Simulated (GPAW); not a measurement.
# MnCl2 monolayer: from the magnetic state to anisotropy and exchange J(q)

Aim: the anisotropy and exchange J(q) of MnCl2 monolayer from the Kohn–Sham states of one collinear run.

Method: LDA; plane waves with GPAW's PAW setups, scalar-relativistic, in GPAW 26.7.0.

Report form: the programs' logs are mostly left out.

## Step 1: The structure

The cell holds 3 atoms: 1 Mn and 2 Cl. Cell: a = 3.686 Å, b = 3.686 Å, c = 17.912 Å, α = 90.0°, β = 90.0°, γ = 120.0°. It derives from MnCl2. one layer cut from the bulk crystal, unrelaxed, 15 A of vacuum. Vacuum lies along c.

Structure file:

```
Mn Cl
1.0
     3.68600    0.00000    0.00000
    -1.84300    3.19217    0.00000
     0.00000    0.00000   17.91167
Mn Cl
1 2
Direct
  0.00000 0.00000 0.50000
  0.66667 0.33333 0.58128
  0.33333 0.66667 0.41872
```

## Step 2: The magnetic state

All later steps read the density of this run.

order1.py reads:

```python
import json
import numpy as np
from ase import Atoms
from ase.parallel import paropen, parprint
from gpaw import GPAW

atoms = Atoms(['Mn', 'Cl', 'Cl'],
    cell=[[3.686, 0.0, 0.0],
         [-1.843, 3.19217, 0.0],
         [0.0, 0.0, 17.911667]],
    scaled_positions=[[0.0, 0.0, 0.5],
         [0.666667, 0.333333, 0.581278],
         [0.333333, 0.666667, 0.418722]],
    pbc=True,
    magmoms=[4.5, 0.0, 0.0])
atoms.calc = GPAW(mode={'name': 'pw', 'ecut': 550},
    xc='LDA',
    kpts={'size': (6, 6, 1), 'gamma': True},
    occupations={'name': 'fermi-dirac', 'width': 0.02},
    convergence={'density': 1e-05, 'energy': 1e-05},
    maxiter=200,
    symmetry={'tolerance': 1e-4},
    txt='order1.txt')
e = atoms.get_potential_energy(force_consistent=True)
res = {'free_energy': e, 'energy_sigma0': atoms.get_potential_energy(), 'fermi_energy': atoms.calc.get_fermi_level()}
res['moments'] = atoms.get_magnetic_moments().tolist()
res['total'] = atoms.get_magnetic_moment()
parprint('site moments (muB):', np.round(res['moments'], 3))
parprint(f"total moment: {res['total']:.3f} muB")
parprint(f'free energy: {e:.6f} eV')
atoms.calc.write('order1.gpw')
with paropen('results.json', 'w') as f:
    json.dump(res, f)
```

Run with:

```
OMP_NUM_THREADS=1 mpirun -n 2 gpaw python order1.py > order1.log
```

Wall time 25 s (2 MPI ranks of Arm Neoverse V2, shared host); peak memory 0.52 GiB; 50 s of CPU time.

Spin moment in the augmentation sphere by atom:

```tsv
atom	spin moment in the augmentation sphere (μB)
Mn1	4.32
Cl2	0.07
Cl3	0.07
```

This step gave:

```
magnetization : 5 μB
final state   : ferromagnetic
```

After 21 cycles the largest moment stands at 4.32 μB.

## Step 3: States for the response

The steps that follow sum over empty states, which the ground-state run does not converge; 36 states a spin are converged here at the frozen density and written with their wave functions.

It starts from the saved density of the parallel state, which is not the lowest.

nscf.py reads:

```python
from gpaw import GPAW

calc = GPAW('order1.gpw').fixed_density(
    kpts={'size': (6, 6, 1), 'gamma': True},
    nbands=40,
    convergence={'bands': 36, 'eigenstates': 1e-9},
    eigensolver='ppcg',
    parallel={'domain': 1},
    txt='nscf.txt')
calc.write('nscf.gpw', mode='all')
```

Run with:

```
OMP_NUM_THREADS=1 mpirun -n 2 gpaw python nscf.py > nscf.log
```

Run time: 53 s. Hardware: 2 MPI ranks; peak memory 0.6 GiB.

## Step 4: Easy axis by the force theorem

Spin–orbit coupling is added in the basis of the saved states for each direction of the moments. The change in the band energy is the anisotropy energy, with no new self-consistent run.

anisotropy.py reads:

```python
import json
import numpy as np
from ase.parallel import paropen, parprint
from gpaw import GPAW
from gpaw.spinorbit import soc_eigenstates

calc = GPAW('nscf.gpw')
angles = [[0.0, 0.0], [90.0, 0.0], [90.0, 90.0]]  # theta, phi in degrees
res = {'rows': []}
for scale in [1.0]:
    e0 = None
    for theta, phi in angles:
        soc = soc_eigenstates(calc, n2=36, scale=scale, theta=theta, phi=phi)
        e = soc.calculate_band_energy()
        e0 = e if e0 is None else e0
        orbital = soc.get_orbital_magnetic_moments()
        res['rows'].append([scale, theta, phi, 1000 * (e - e0), orbital.tolist()])
        parprint(f'scale {scale} theta {theta:6.1f} phi {phi:6.1f}  dE = {1000 * (e - e0):9.4f} meV  |L| =', np.round(np.linalg.norm(orbital, axis=1), 4))
with paropen('results.json', 'w') as f:
    json.dump(res, f)
```

Run with:

```
OMP_NUM_THREADS=1 mpirun -n 2 gpaw python anisotropy.py > anisotropy.log
```

Elapsed: 2.3 s, on 2 MPI ranks; peak memory 0.43 GiB; 4.5 s of CPU time.

Directions, in the order of the table: the normal; the first cell vector; the in-plane normal to it.

Theta from the Cartesian z axis, phi from x; spin up lies along the direction. Anisotropy, by row:

```tsv
spin-orbit scale	theta (degrees)	phi (degrees)	band energy less the first direction's (meV a cell)	orbital moment of atom 1 along the direction (μB)	sum of orbital moments along the direction (μB a cell)
1	0	0	0	0.006141	0.008366
1	90	0	0.02235	0.005936	0.00841
1	90	90	0.02235	0.005936	0.00841
```

## Step 5: J(q) and magnons

The cost of small turns of the moments follows from the saved states alone. The wavevectors must lie on the k mesh; four site radii show how far the result hangs on the sphere.

exchange.py reads:

```python
import json
import time
import numpy as np
from ase.parallel import paropen, parprint
from gpaw.response import ResponseContext, ResponseGroundStateAdapter
from gpaw.response.heisenberg import calculate_fm_magnon_energies
from gpaw.response.mft import HeisenbergExchangeCalculator
from gpaw.response.site_data import AtomicSites, calculate_site_magnetization, get_site_radii_range

gs = ResponseGroundStateAdapter.from_gpw_file('nscf.gpw')
context = ResponseContext(txt='mft.txt')
magnetic = [0]
rmin, rmax = get_site_radii_range(gs)
radii = [np.linspace(max(rmin[a], 0.55 * rmax[a]), rmax[a], 4) for a in magnetic]
sites = AtomicSites(magnetic, radii)
m_ap = calculate_site_magnetization(gs, sites)
t0 = time.time()
parprint('radii (A):', np.round(radii, 3))
parprint('site moments (muB):', np.round(m_ap, 3))
q_qc = np.array([[0.0, 0.0, 0.0], [0.16666666, 1e-08, 0.0], [0.33333332, 2e-08, 0.0], [0.49999998, 3e-08, 0.0], [0.33333332, 0.33333338, 0.0]])
exchange = HeisenbergExchangeCalculator(gs, sites, context=context, nbands=36)
J_qabp = []
for q_c in q_qc:
    if context.comm.max_scalar(time.time() - t0) > 1920:  # seconds: leave the rest of the path
        break
    J_qabp.append(exchange(q_c).array)
    parprint('q', np.round(q_c, 4), ' J_aa (meV), largest radius:', np.round(1000 * J_qabp[-1][..., -1].diagonal().real, 2))
J_qabp = np.array(J_qabp)
q_qc = q_qc[:len(J_qabp)]
res = {'radii': np.array(radii).tolist(), 'moments': m_ap.tolist(), 're': J_qabp.real.tolist(), 'im': J_qabp.imag.tolist()}
E_qnp = calculate_fm_magnon_energies(J_qabp, q_qc, m_ap)
res['magnons'] = np.sort(E_qnp, axis=1).tolist()
for q_c, e in zip(q_qc, res['magnons']):
    parprint('q', np.round(q_c, 4), ' magnon energies (meV):', np.round(1000 * np.array(e)[:, -1], 1))
with paropen('results.json', 'w') as f:
    json.dump(res, f)
```

Run with:

```
OMP_NUM_THREADS=1 mpirun -n 2 gpaw python exchange.py > exchange.log
```

Wall time 57 s (2 MPI ranks); peak memory 5.5 GiB; 1.9 min of CPU time.

Site moments by radius, by row:

```tsv
atom	radius (Å)	site moment (μB)
Mn1	0.9816	4.064
Mn1	1.249	4.443
Mn1	1.517	4.608
Mn1	1.785	4.68
```

E = -1/2 sum J e.e in GPAW's convention, on-site part included. The exchange J(q), largest radius, J 11 by path:

```tsv
path (Å⁻¹)	exchange J(q), largest radius, J 11 (meV)
0.000	9381
0.328	9398
0.656	9423
0.984	9433
1.552	9441
```

Adiabatic, sites of radius 1.78 Å. The magnon branches at the labelled points (meV):

```tsv
point	branch 1
Γ	0.0
M	-22.0
K	-25.7
```

## Step 6: What came out

```json
{
 "state": "ferromagnetic",
 "largest site moment": "4.32 μB",
 "spread of the directions' energies": "0.0224 meV a cell",
 "easiest direction tried": "the normal",
 "lowest magnon on the path": "-25.7 meV at q = (0.333, 0.333, 0)"
}
```

What this shows: About the ferromagnetic state the directions differ by 0.0224 meV a cell, with the normal easiest and magnons go down to -25.7 meV at q = (0.333, 0.333, 0). Another order that was tried lies lower, so this state is not the ground state and its excitations are those of a higher state. The anisotropy comes from the force theorem at a frozen potential; it needs a check on a finer mesh, and shape anisotropy is not in it. Only 5 wavevectors were computed; lines between them guide the eye. A magnon of negative energy shows that the parallel state is unstable by its own couplings. The couplings rotate rigid moments on spherical sites, hang on the sites' radius and are not shown converged in the mesh.

[Logs and program files are shortened in this print: banners, set-up blocks, solver, clock and traceback lines can be left out without a mark of their own.]

[Logs are printed without paths, hosts, clocks, repeated set-up lines and the standing remarks that a program may print on its own settings, such as how far it seeks lower states.]

[Hosts, paths, dates, database ids (printed as entryN), source tags and the programs' standing remarks are cut or masked in the printed files.]

[Where a cell is said to come from a database of computed structures, the database is the Materials Project.]
